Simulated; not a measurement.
# Lattice dynamics of KF (model cell, started as wurtzite)

Aim: the vibrations of KF (model cell, started as wurtzite), their spectra, and whether the structure is stable.

Calculated with an electronic-structure code; DFT r2SCAN, scalar-relativistic, plane waves, PAW; PAW set soft_1.

The structure was built from a prototype and need not be the compound's stable phase.

## 1. Starting point

The structure is hexagonal, space group P6_3mc (No. 186). Conventional cell: a = 4.160 Å, b = 4.160 Å, c = 6.793 Å, α = 90.00°, β = 90.00°, γ = 120.00°. K has 4 F at 2.55 Å nearest. F has 4 K at 2.55 Å nearest. Farther neighbours and most contacts between anions are not listed.

## 2. Relaxation

Harmonic phonons are second derivatives at a point where the forces vanish, and they are wanted at zero stress, so atoms and cell are relaxed first.

input.yaml reads:

```yaml
crystal:
  lattice:
    - [4.15989, 0.0, 0.0]
    - [-2.07994, 3.60257, 0.0]
    - [0.0, 0.0, 6.7931]
  atoms:
    - { symbol: K, position: [0.333333, 0.666667, 0.0] }
    - { symbol: K, position: [0.666667, 0.333333, 0.5] }
    - { symbol: F, position: [0.333333, 0.666667, 0.375] }
    - { symbol: F, position: [0.666667, 0.333333, 0.875] }
kpoints:
  mp_grid: { grid: [6, 6, 4] }
hamiltonian:
  xc: r2scan
  pseudopotentials: { kind: paw, paw: { folder: soft_1 } }
scf:
  occupations: { method: gaussian, width: 0.02 }
output:
  forces: true
  stress: true
  eigenvalues: true
  write_density: true
  write_potential: true
  elf: true
  volumetric_format: npy
relax:
  adjacent_minimum: "off"
  f_tol: 0.005
  max_steps: 80
  cell: { stress_tol: 0.05 }
```

Run with:

```
dft run input.yaml --threads 4 --pin off --max-ram 10240MiB --backend cpu --events-out ev --progress --plain --runs-dir out
```

Numbers of over 12 decimals in the logs are rounded to 6 here.

Log:

```text
Warning: the atoms were moved onto the symmetric positions of the space group found under crystal.symmetry.tolerance 1.0e-5 (fractional; no operation is sought that the atoms, as they stand in a round, miss by more than twice it, and no atom is moved by as much as it), and the run uses the moved positions. Before a round's move an operation carried an atom to 4.16e-6 Å from where it should land, the largest such dist [...]
Engine: dft, aarch64-unknown-linux-gnu
Pseudopotentials: kind: paw
Pseudopotential: K, paw, valence charge 9, recommended cutoff 500 eV (meta_gga), soft_1/K.paw
Pseudopotential: F, paw, valence charge 7, recommended cutoff 500 eV (meta_gga), soft_1/F.paw
Functional definition: r2SCAN
  parameter k0 = 0.174
  parameter k1 = 0.065
  parameter a1 = 4.9479
  exchange = r2scan_x(k0 = k0, k1 = k1, a1 = a1)
  correlation = r2scan_c
Crystal: 4 atoms, lattice volume = 101.803 Å³
Basis set: ecut = 500 eV, 2587 PW (Γ), exchange–correlation on 128×128×200 points (64 copies of the dense FFT grid, shifted against one another)
Bands: 20, of which v1, the nominal top of the filled ones, is band 16 counted from 1 (15 counted from 0)
Symmetry: 12 space group operations
Space group: P63mc (ITA 186), of the structure as read, at distance tolerance 4.7e-5 Å
k-points: 21 of 144 (time reversal used)
Non-local potential: K, projectors of the file, l = 0: 3, l = 1: 2, l = 2: 2
Non-local potential: F, projectors of the file, l = 0: 2, l = 1: 2, l = 2: 1
PAW form: soft (Blöchl's): semilocal exchange-correlation on the pseudo side does not see the compensation charge
PAW frozen core: K, regenerated for the run's functional (the file was generated under x = pbe(κ = 0.804, μ = 0.219515), c = pbe(β = 0.066725))
PAW frozen core: F, regenerated for the run's functional (the file was generated under x = pbe(κ = 0.804, μ = 0.219515), c = pbe(β = 0.066725))
PAW one-centre angular grid: K, 302 points (default); XC on 160 Gauss nodes
PAW one-centre angular grid: F, 302 points (default); XC on 160 Gauss nodes
Initial density: superposition of atomic densities (chi_scale 0.1, normalization cell, long waves kept (reshape's long-wave potential 0.00 eV rms))
Initial wavefunctions: pseudopotential atomic-orbital guess
Functional: x = r2scan, c = r2scan; τ floored in thin density (d = 2e-4 eV/Å³)
SCF iter   1: F=—  HF=-4714.747971 eV  |F-HF|=—  |Δ(HF+E_count)|=         —  Δρ=1.43e-1  dr2=1.81e1  dr2_τ=3.92e-1  ethr=3.10e-3  ⟨swp⟩=9.1  Hψ=2587  notcnv=0
preconditioner: auto → Resta (q_TF=auto, 2.250 Å⁻¹)  ε∞=2.7  [insulator: Δε(μ)=2.484 eV  Ē_g=13.681 eV  σ=0.020 eV  W_gap=1.00  n_scr=22 (ndim 8)  ℏωp=18.0 eV  f_vac=0.000  D(μ)=0.00/eV (n_scr^D=0)  ε∞_Penn≈2.7]
SCF iter   2: F=—  HF=-4710.453216 eV  |F-HF|=—  |Δ(HF+E_count)|=    4.29e0  Δρ=6.17e-2  dr2=2.59e0  dr2_τ=4.16e-1  ethr=3.10e-3  ⟨swp⟩=4.1  Hψ=1299  notcnv=0
SCF iter   3: F=—  HF=-4709.891015 eV  |F-HF|=—  |Δ(HF+E_count)|=   5.62e-1  Δρ=1.66e-2  dr2=4.34e-1  dr2_τ=1.40e-2  ethr=3.10e-3  ⟨swp⟩=2.0  Hψ=798  notcnv=0
SCF iter   4: F=—  HF=-4709.875902 eV  |F-HF|=—  |Δ(HF+E_count)|=   1.51e-2  Δρ=5.14e-3  dr2=3.00e-2  dr2_τ=2.20e-3  ethr=1.36e-3  ⟨swp⟩=3.1  Hψ=891  notcnv=0
SCF iter   5: F=—  HF=-4709.891544 eV  |F-HF|=—  |Δ(HF+E_count)|=   1.56e-2  Δρ=1.48e-3  dr2=2.29e-3  dr2_τ=1.81e-4  ethr=9.38e-5  ⟨swp⟩=3.1  Hψ=850  notcnv=0
SCF iter   6: F=—  HF=-4709.892550 eV  |F-HF|=—  |Δ(HF+E_count)|=   1.01e-3  Δρ=2.69e-4  dr2=1.30e-4  dr2_τ=3.97e-6  ethr=7.16e-6  ⟨swp⟩=3.0  Hψ=676  notcnv=0
SCF iter   7: F=—  HF=-4709.892681 eV  |F-HF|=—  |Δ(HF+E_count)|=   1.31e-4  Δρ=4.95e-5  dr2=3.85e-6  dr2_τ=9.28e-8  ethr=4.05e-7  ⟨swp⟩=2.6  Hψ=736  notcnv=0
SCF iter   8: F=—  HF=-4709.892691 eV  |F-HF|=—  |Δ(HF+E_count)|=   1.07e-5  Δρ=9.64e-6  dr2=6.60e-8  dr2_τ=4.70e-9  ethr=3.13e-10  ⟨swp⟩=8.7  Hψ=3570  notcnv=0
SCF iter   9: F=-4709.892691 eV  HF=-4709.892691 eV  |F-HF|=9.50e-10  |Δ(HF+E_count)|=   4.19e-8  Δρ=1.87e-6  dr2=3.99e-9  dr2_τ=2.84e-10  ethr=2.06e-10  ⟨swp⟩=5.3  Hψ=2571  notcnv=0
SCF 1 converged in 9 iterations: F = -4709.892691 eV  dr2 = 3.99e-9
  greatest PAW one-centre occupation: 0.989 electrons in one spin orbital (limit 2), on the K atom at site 1 (counted from 0), in its partial waves of l = 0
relax step   1: F+E_penalty+E_count = -4709.89269130 eV  Δ(F+E_penalty+E_count) = +0.000e0 eV  max|allowed force component| = 3.316e-2 eV/Å  Δτ_max = 0.0000 Å  P = -0.121 GPa  Ω = 101.803 Å³  (9 SCF iters, dr2 threshold 1.00e-7 eV, accepted)
Crystal: 4 atoms, lattice volume = 101.334 Å³
Initial density: handed on by an earlier stage of this run
Initial wavefunctions: those handed on with the density
iter 1 solved again at ethr=1.26e-5 eV; its pass at ethr=3.10e-3 eV (dr2=4.03e-3 eV) is discarded
SCF iter   1: F=—  HF=-4709.905951 eV  |F-HF|=—  |Δ(HF+E_count)|=         —  Δρ=2.61e-3  dr2=4.13e-3  dr2_τ=5.11e-2  ethr=1.26e-5  ⟨swp⟩=1.6  Hψ=2706  notcnv=0
preconditioner: auto → Resta (q_TF=auto, 2.251 Å⁻¹)  ε∞=2.4  [insulator: Δε(μ)=5.773 eV  Ē_g=16.260 eV  σ=0.020 eV  W_gap=1.00  n_scr=22 (ndim 8)  ℏωp=19.5 eV  f_vac=0.327  D(μ)=0.00/eV (n_scr^D=0)  ε∞_Penn≈2.4]
SCF iter   2: F=—  HF=-4709.898346 eV  |F-HF|=—  |Δ(HF+E_count)|=   7.61e-3  Δρ=1.10e-3  dr2=7.33e-4  dr2_τ=9.29e-5  ethr=1.26e-5  ⟨swp⟩=3.0  Hψ=905  notcnv=0
SCF iter   3: F=—  HF=-4709.898162 eV  |F-HF|=—  |Δ(HF+E_count)|=   1.83e-4  Δρ=2.49e-4  dr2=2.53e-5  dr2_τ=5.17e-6  ethr=2.29e-6  ⟨swp⟩=2.0  Hψ=752  notcnv=0
SCF iter   4: F=—  HF=-4709.898202 eV  |F-HF|=—  |Δ(HF+E_count)|=   3.93e-5  Δρ=7.50e-5  dr2=4.39e-6  dr2_τ=6.28e-7  ethr=7.91e-8  ⟨swp⟩=2.0  Hψ=745  notcnv=0
SCF iter   5: F=—  HF=-4709.898204 eV  |F-HF|=—  |Δ(HF+E_count)|=   1.90e-6  Δρ=4.01e-5  dr2=1.22e-6  dr2_τ=9.11e-8  ethr=1.37e-8  ⟨swp⟩=2.0  Hψ=714  notcnv=0
SCF iter   6: F=-4709.898204 eV  HF=-4709.898204 eV  |F-HF|=1.52e-7  |Δ(HF+E_count)|=   1.80e-7  Δρ=1.36e-5  dr2=1.33e-7  dr2_τ=1.01e-8  ethr=1.25e-9  ⟨swp⟩=9.0  Hψ=3168  notcnv=0
SCF 2 converged in 6 iterations: F = -4709.898204 eV  dr2 = 1.33e-7
relax step   2: F+E_penalty+E_count = -4709.89820391 eV  Δ(F+E_penalty+E_count) = -5.513e-3 eV  max|allowed force component| = 2.206e-2 eV/Å  Δτ_max = 0.0159 Å  P = -0.025 GPa  Ω = 101.334 Å³  energy of the carried Pulay correction = +1.355e-4 eV  (6 SCF iters, dr2 threshold 4.00e-7 eV, accepted)
Crystal: 4 atoms, lattice volume = 100.294 Å³
Basis set: ecut = 500 eV, 2537 PW (Γ), exchange–correlation on 128×128×200 points (64 copies of the dense FFT grid, shifted against one another)
iter 1 solved again at ethr=2.39e-4 eV; its pass at ethr=3.10e-3 eV (dr2=7.65e-2 eV) is discarded
[...]
SCF iter   6: F=—  HF=-4709.919488 eV  |F-HF|=—  |Δ(HF+E_count)|=   1.50e-5  Δρ=2.38e-5  dr2=6.34e-7  dr2_τ=3.41e-8  ethr=3.23e-8  ⟨swp⟩=2.2  Hψ=700  notcnv=0
SCF iter   7: F=-4709.919490 eV  HF=-4709.919490 eV  |F-HF|=2.87e-8  |Δ(HF+E_count)|=   1.44e-6  Δρ=3.68e-6  dr2=1.14e-8  dr2_τ=1.67e-9  ethr=1.11e-9  ⟨swp⟩=10.3  Hψ=3446  notcnv=0
SCF 3 converged in 7 iterations: F = -4709.919490 eV  dr2 = 1.14e-8
relax step   3: F+E_penalty+E_count = -4709.91948978 eV  Δ(F+E_penalty+E_count) = -2.129e-2 eV  max|allowed force component| = 4.569e-2 eV/Å  Δτ_max = 0.0652 Å  P = -0.017 GPa  Ω = 100.294 Å³  energy of the carried Pulay correction = +4.393e-4 eV  (7 SCF iters, dr2 threshold 3.56e-7 eV, accepted)
[...]
relax step   4: F+E_penalty+E_count = -4709.95274930 eV  Δ(F+E_penalty+E_count) = -3.326e-2 eV  max|allowed force component| = 1.293e-1 eV/Å  Δτ_max = 0.0688 Å  P = -0.215 GPa  Ω = 99.013 Å³  energy of the carried Pulay correction = +8.209e-4 eV  (7 SCF iters, dr2 threshold 2.13e-7 eV, accepted)
[...]
relax step   5: F+E_penalty+E_count = -4710.03522143 eV  Δ(F+E_penalty+E_count) = -8.247e-2 eV  max|allowed force component| = 1.215e-1 eV/Å  Δτ_max = 0.1226 Å  P = -0.913 GPa  Ω = 97.995 Å³  energy of the carried Pulay correction = +1.130e-3 eV  (7 SCF iters, dr2 threshold 4.00e-7 eV, accepted)
[...]
relax step   6: F+E_penalty+E_count = -4710.11204367 eV  Δ(F+E_penalty+E_count) = -7.682e-2 eV  max|allowed force component| = 2.110e-1 eV/Å  Δτ_max = 0.0631 Å  P = -0.208 GPa  Ω = 93.433 Å³  energy of the carried Pulay correction = +2.584e-3 eV  (7 SCF iters, dr2 threshold 4.00e-7 eV, accepted)
[...]
relax step   7: F+E_penalty+E_count = -4710.07328577 eV  Δ(F+E_penalty+E_count) = +3.876e-2 eV  max|allowed force component| = 4.453e-1 eV/Å  Δτ_max = 0.1901 Å  P = +1.136 GPa  Ω = 90.170 Å³  energy of the carried Pulay correction = +3.698e-3 eV  (7 SCF iters, dr2 threshold 4.00e-7 eV, rejected (line search))
[...]
relax step   8: F+E_penalty+E_count = -4710.14717439 eV  Δ(F+E_penalty+E_count) = -3.513e-2 eV  max|allowed force component| = 8.997e-3 eV/Å  Δτ_max = 0.0860 Å  P = +0.018 GPa  Ω = 91.940 Å³  energy of the carried Pulay correction = +3.086e-3 eV  (10 SCF iters, accepted)
[...]
relax step   9: F+E_penalty+E_count = -4710.14720453 eV  Δ(F+E_penalty+E_count) = -3.014e-5 eV  max|allowed force component| = 4.548e-4 eV/Å  Δτ_max = 0.0029 Å  P = -0.001 GPa  Ω = 91.994 Å³  energy of the carried Pulay correction = +3.067e-3 eV  (6 SCF iters, dr2 threshold 5.06e-9 eV, accepted)
Basis set: ecut = 500 eV, 2317 PW (Γ), exchange–correlation on 144×144×160 points (64 copies of the dense FFT grid, shifted against one another)
Initial wavefunctions: pseudopotential atomic-orbital guess (no wavefunctions were taken with the density)
iter 1 solved again at ethr=9.30e-8 eV; its pass at ethr=3.10e-3 eV (dr2=2.98e-5 eV) is discarded
SCF iter   1: F=—  HF=-4710.144992 eV  |F-HF|=—  |Δ(HF+E_count)|=         —  Δρ=4.75e-4  dr2=1.81e-5  dr2_τ=1.27e-4  ethr=9.30e-8  ⟨swp⟩=3.2  Hψ=3362  notcnv=0
preconditioner: auto → Resta (q_TF=auto, 2.288 Å⁻¹)  ε∞=2.5  [insulator: Δε(μ)=5.960 eV  Ē_g=16.835 eV  σ=0.020 eV  W_gap=1.00  n_scr=20 (ndim 8)  ℏωp=20.5 eV  f_vac=0.272  D(μ)=0.00/eV (n_scr^D=0)  ε∞_Penn≈2.5]
SCF iter   2: F=—  HF=-4710.145103 eV  |F-HF|=—  |Δ(HF+E_count)|=   1.10e-4  Δρ=2.37e-4  dr2=4.64e-6  dr2_τ=1.23e-5  ethr=5.67e-8  ⟨swp⟩=2.2  Hψ=712  notcnv=0
SCF iter   3: F=—  HF=-4710.145125 eV  |F-HF|=—  |Δ(HF+E_count)|=   2.29e-5  Δρ=3.26e-5  dr2=4.82e-7  dr2_τ=7.46e-8  ethr=1.45e-8  ⟨swp⟩=2.0  Hψ=710  notcnv=0
SCF iter   4: F=—  HF=-4710.145125 eV  |F-HF|=—  |Δ(HF+E_count)|=   2.34e-7  Δρ=5.99e-6  dr2=5.62e-9  dr2_τ=5.92e-9  ethr=1.51e-9  ⟨swp⟩=2.0  Hψ=714  notcnv=0
SCF iter   5: F=—  HF=-4710.145125 eV  |F-HF|=—  |Δ(HF+E_count)|=   2.41e-8  Δρ=4.80e-7  dr2=1.92e-10  dr2_τ=5.69e-11  ethr=1.76e-11  ⟨swp⟩=2.0  Hψ=714  notcnv=0
SCF iter   6: F=-4710.145125 eV  HF=-4710.145125 eV  |F-HF|=5.46e-11  |Δ(HF+E_count)|=  7.09e-10  Δρ=1.33e-7  dr2=2.47e-11  dr2_τ=1.45e-12  ethr=1.00e-12  ⟨swp⟩=5.7  Hψ=1875  notcnv=0
SCF 10 converged in 6 iterations: F = -4710.145125 eV  dr2 = 2.47e-11
relax step  10: F+E_penalty+E_count = -4710.14512528 eV  Δ(F+E_penalty+E_count) = +2.079e-3 eV  max|allowed force component| = 4.673e-4 eV/Å  Δτ_max = 0.0000 Å  P = -0.023 GPa  Ω = 91.994 Å³  stress off target by 4.40e-2 GPa  SCF on the basis re-selected at this cell (its energy is not comparable with the rows above)  (6 SCF iters)
basis re-selected at this cell: Δ(F+E_penalty+E_count) = +2.079e-3 eV, ΔP = -0.022 GPa vs the last step (what re-selecting the basis moved, of the pressure what is left beyond the Pulay correction that the steps carried, after the strain that the cell walked since its last selection, with what the two solves' SCF thresholds leave and, on support functions, any second-order correction that the steps lacked; it is no measure of the basis error at this ecutwfc). The dense FFT grid was sized anew with the basis: this SCF ran on 36×36×40 points, the steps before it on 32×32×50, so part of this shift can come from that change (see relax.cell in the input reference). [rest of the remark cut]
SCF converged after 6 iterations
Free energy (F): -4710.145125 eV
Harris-Foulkes:  -4710.145125 eV  (|F-HF|=5.46e-11)
Internal energy: -4710.145125 eV  (E = F + TS)
E sigma→0 (E₀):  -4710.145125 eV
Fermi energy:    2.665039 eV
--- Per-component energies (eV) ---
  E_band       = -318.766767
  E_kinetic    = 910.847066
  E_local      = -2626.425748  (includes V_loc(G=0)·N_el)
  E_nonlocal   = 198.224556
  E_hartree    = 982.403688
  E_xc         = -423.946838
  E_vxc        = -602.693006  (∫ρ·V_xc dr)
  E_paw        = -1990.630683  (= ΣΔE_a)
  E_vpaw       = -203.300981  (= ΣTr[D̂ρ^β])
  E_aug_tail   = 0.000575  (compensation charges beyond the density's cutoff)
  E_vtau       = 39.773305  (kinetic-family band-sum trace: ∫τ·v_τ [+ j·A + Jᵃ·Aᵃ] dr)
  E_ewald      = -1760.162586
  E_core_change = -0.455154  (= ΣΔE_core)
  E_smearing   = -0.000000  (= −TS)
  E_closure    = 0.000000  (closes the sum)
  Σ components = -4710.145125   (vs F -4710.145125, Δ=0.00e0)
--- Forces (eV/Å), atoms counted from 1 ---
  atom   1  K      0.00000000     0.00000000    -0.00046725
  atom   2  K     -0.00000000    -0.00000000    -0.00046725
  atom   3  F      0.00000000     0.00000000     0.00046738
  atom   4  F     -0.00000000    -0.00000000     0.00046738
  max |Σ_I F_I| component: 2.45e-7 eV/Å
--- Stress (GPa, compression-positive) ---
       -0.012971      -0.000000       0.000000
        0.000000      -0.012971      -0.000000
        0.000000      -0.000000      -0.043978
  P = ⅓ Tr σ = -0.0233 GPa (-0.233 kbar)
--- Band table (eV; the first three rows and the last of 21) ---
  k-point 0: bands = [... 12 lower, -0.6086, -0.6086, -0.4585, -0.3157, 5.6458, 10.4225, 10.9642, 10.9642]
  k-point 1: bands = [... 12 lower, -0.6261, -0.6233, -0.6233, -0.5526, 6.1077, 8.8947, 11.0367, 11.0367]
  k-point 2: bands = [... 12 lower, -0.6409, -0.6409, -0.6409, -0.6409, 7.2697, 7.2697, 11.4166, 11.4166]
  k-point 20: bands = [... 12 lower, -0.6072, -0.6072, -0.4689, -0.4689, 8.1381, 8.1381, 10.8612, 10.8612]
--- Relaxed structure (9 steps of the walk, 8 accepted, 1 SCFs on fresh bases) ---
  F+E_penalty+E_count = -4710.14512528 eV   max|allowed force component| = 4.673e-4 eV/Å   (the final SCF, on the basis selected at the relaxed cell)
  cell:  # Å, volume = 91.9936 Å³
    - [4.486198, -3.113192758053203e-6, 0]
    - [-2.243096, 3.885163, 0]
    - [0, 0, 5.278006]
  atoms:
    - { symbol: K, position: [0.333333, 0.666667, -0.062477] }
    - { symbol: K, position: [0.666667, 0.333333, 0.437523] }
    - { symbol: F, position: [0.333333, 0.666667, 0.437477] }
    - { symbol: F, position: [0.666667, 0.333333, 0.937477] }
```

Wall time 36 s (4 threads of Arm Neoverse V1, shared host); peak memory 0.54 GiB.

Relaxation path:

| step | energy less that of the first step (eV) | largest force component (eV/Å) | pressure (GPa) | volume (Å³) |
| --- | --- | --- | --- | --- |
| 1 | 0.0000 | 0.0332 | -0.12 | 101.80 |
| 2 | -0.0055 | 0.0221 | -0.03 | 101.33 |
| 3 | -0.0268 | 0.0457 | -0.02 | 100.29 |
| 4 | -0.0601 | 0.1293 | -0.22 | 99.01 |
| 5 | -0.1425 | 0.1215 | -0.91 | 97.99 |
| 6 | -0.2194 | 0.2110 | -0.21 | 93.43 |
| 7 | -0.1806 | 0.4453 | 1.14 | 90.17 |
| 8 | -0.2545 | 0.0090 | 0.02 | 91.94 |
| 9 | -0.2545 | 0.0005 | 0.00 | 91.99 |
| 10* | -0.2524 | 0.0005 | -0.02 | 91.99 |

Relaxation steps marked * repeat the geometry before them on a plane-wave basis chosen anew for their cell, so energy and pressure can jump there. Relaxation step 7 was tried and not accepted.

The run keeps the 12 symmetry operations that it works with, so distortions that break them were not tested.

| cell as run | before | after | change |
| --- | --- | --- | --- |
| a (Å) | 4.160 | 4.486 | +7.8 % |
| b (Å) | 4.160 | 4.486 | +7.8 % |
| c (Å) | 6.793 | 5.278 | -22.3 % |
| volume (Å³/atom) | 25.45 | 23.00 | -9.6 % |

The atoms that moved most (Å, as changes of fractional coordinates times the final cell):

| atom | dx | dy | dz | length |
| --- | --- | --- | --- | --- |
| F4 | 0.000 | 0.000 | 0.330 | 0.330 |
| K1 | 0.000 | 0.000 | -0.330 | 0.330 |
| K2 | 0.000 | 0.000 | -0.330 | 0.330 |
| F3 | 0.000 | 0.000 | 0.330 | 0.330 |

Final coordinates:

```xyz
4
Lattice="4.4862 0.0000 0.0000 -2.2431 3.8852 0.0000 0.0000 0.0000 5.2780" Properties=species:S:1:pos:R:3 pbc="T T T"
K     0.0000    2.5901   -0.3298
K     2.2431    1.2951    2.3093
F     0.0000    2.5901    2.3090
F     2.2431    1.2951    4.9480
```

Numbers from this step:

```yaml
pressure: -0.02331 GPa
gap_on_the_k_mesh: 5.961 eV
volume_per_atom: 23.00 Å³
direct_gap_on_mesh: 5.961 eV
```

Electrostatic potential energy in the ac plane at fractional y = 0.333, with atoms of K and F within 0.2 Å of it. With pseudopotentials it is smooth inside the atoms' cores, unlike the true potential.

Ten even steps from '0' (-40 eV) to '9' (8 eV), each cell a mean:
```
99999997100599
99999998201699
99999999756999
99999999999999
99999999999999
99999999888899
99999987544789
99999985100379
99999973000268
99999974000279
99999986323589
99999998767899
99999999999999
99999999999999
99999999978999
99999999423799
```
Columns run along a (4.5 Å; values clipped at the 3rd and 97th percentile), rows up along c (5.3 Å). Atoms in or near the plane, at fractional coordinates: K at (0.67, 0.44), F at (0.67, 0.94).

ELF in the ac plane at fractional y = 0.333, with atoms of K and F within 0.2 Å of it. It is the smooth field of the valence electrons, not physical close to the nuclei.

Values, 16 rows by 14 columns, each cell a mean:
```
0.03 0.16 0.35 0.24 0.07 0.08 0.48 0.76 0.74 0.56 0.67 0.79 0.59 0.15
0.03 0.14 0.30 0.21 0.06 0.08 0.45 0.74 0.77 0.68 0.74 0.78 0.56 0.14
0.02 0.07 0.17 0.12 0.03 0.06 0.35 0.65 0.77 0.79 0.78 0.70 0.44 0.10
0.01 0.02 0.03 0.02 0.01 0.03 0.14 0.31 0.45 0.50 0.47 0.36 0.19 0.04
0.01 0.01 0.01 0.01 0.01 0.01 0.02 0.05 0.07 0.08 0.08 0.05 0.03 0.01
0.01 0.02 0.04 0.03 0.01 0.01 0.06 0.20 0.35 0.41 0.38 0.24 0.09 0.02
0.02 0.08 0.16 0.11 0.03 0.04 0.32 0.69 0.83 0.86 0.85 0.75 0.43 0.08
0.03 0.13 0.27 0.19 0.05 0.08 0.55 0.84 0.86 0.81 0.84 0.86 0.66 0.17
0.03 0.16 0.31 0.22 0.06 0.11 0.63 0.86 0.80 0.63 0.74 0.87 0.73 0.23
0.03 0.15 0.30 0.21 0.06 0.10 0.60 0.85 0.83 0.73 0.80 0.87 0.71 0.20
0.02 0.10 0.21 0.15 0.04 0.05 0.42 0.77 0.86 0.86 0.86 0.82 0.54 0.11
0.01 0.05 0.09 0.06 0.02 0.02 0.15 0.42 0.62 0.68 0.65 0.49 0.22 0.03
0.01 0.01 0.01 0.01 0.01 0.01 0.02 0.04 0.08 0.11 0.09 0.05 0.02 0.01
0.01 0.01 0.02 0.01 0.01 0.02 0.08 0.17 0.25 0.29 0.27 0.19 0.10 0.03
0.01 0.05 0.10 0.07 0.02 0.04 0.27 0.54 0.69 0.73 0.71 0.60 0.35 0.08
0.02 0.11 0.25 0.17 0.05 0.07 0.41 0.72 0.80 0.77 0.79 0.76 0.52 0.13
```
Columns run along a (4.5 Å), rows up along c (5.3 Å). Atoms in or near the plane, at fractional coordinates: K at (0.67, 0.44), F at (0.67, 0.94).

Valence density in the ac plane at fractional y = 0.333, with atoms of K and F within 0.2 Å of it. It is the smooth field of the valence electrons, not physical close to the nuclei.

Values in e/Å³, 16 rows by 14 columns, each cell a mean:
```
 0  0  0  0  0  0  0  1  6 12  9  2  0  0
 0  0  0  0  0  0  0  1  5  9  6  2  0  0
 0  0  0  0  0  0  0  0  1  2  2  1  0  0
 0  0  0  0  0  0  0  0  0  0  0  0  0  0
 0  0  0  0  0  0  0  0  0  0  0  0  0  0
 0  0  0  0  0  0  0  0  0  0  0  0  0  0
 0  0  0  0  0  0  0  0  1  2  1  1  0  0
 0  0  0  0  0  0  0  1  3  4  3  2  0  0
 0  0  0  0  0  0  0  2  4  4  4  2  1  0
 0  0  0  0  0  0  0  2  3  4  4  2  1  0
 0  0  0  0  0  0  0  1  2  2  2  1  0  0
 0  0  0  0  0  0  0  0  1  1  1  0  0  0
 0  0  0  0  0  0  0  0  0  0  0  0  0  0
 0  0  0  0  0  0  0  0  0  0  0  0  0  0
 0  0  0  0  0  0  0  0  1  1  1  0  0  0
 0  0  0  0  0  0  0  1  3  5  4  1  0  0
```
Columns run along a (4.5 Å), rows up along c (5.3 Å). Atoms in or near the plane, at fractional coordinates: K at (0.67, 0.44), F at (0.67, 0.94).

In this step the volume went from 25.45 to 23.00 Å³/atom.

(Part 1 of 3 ends here.)

[Logs are printed without paths, hosts, clocks, repeated set-up lines and the standing remarks that a program may print on its own settings, such as how far it seeks lower states.]

[Hosts, paths, dates, database ids (printed as entryN), source tags and the programs' standing remarks are cut or masked in the printed files.]
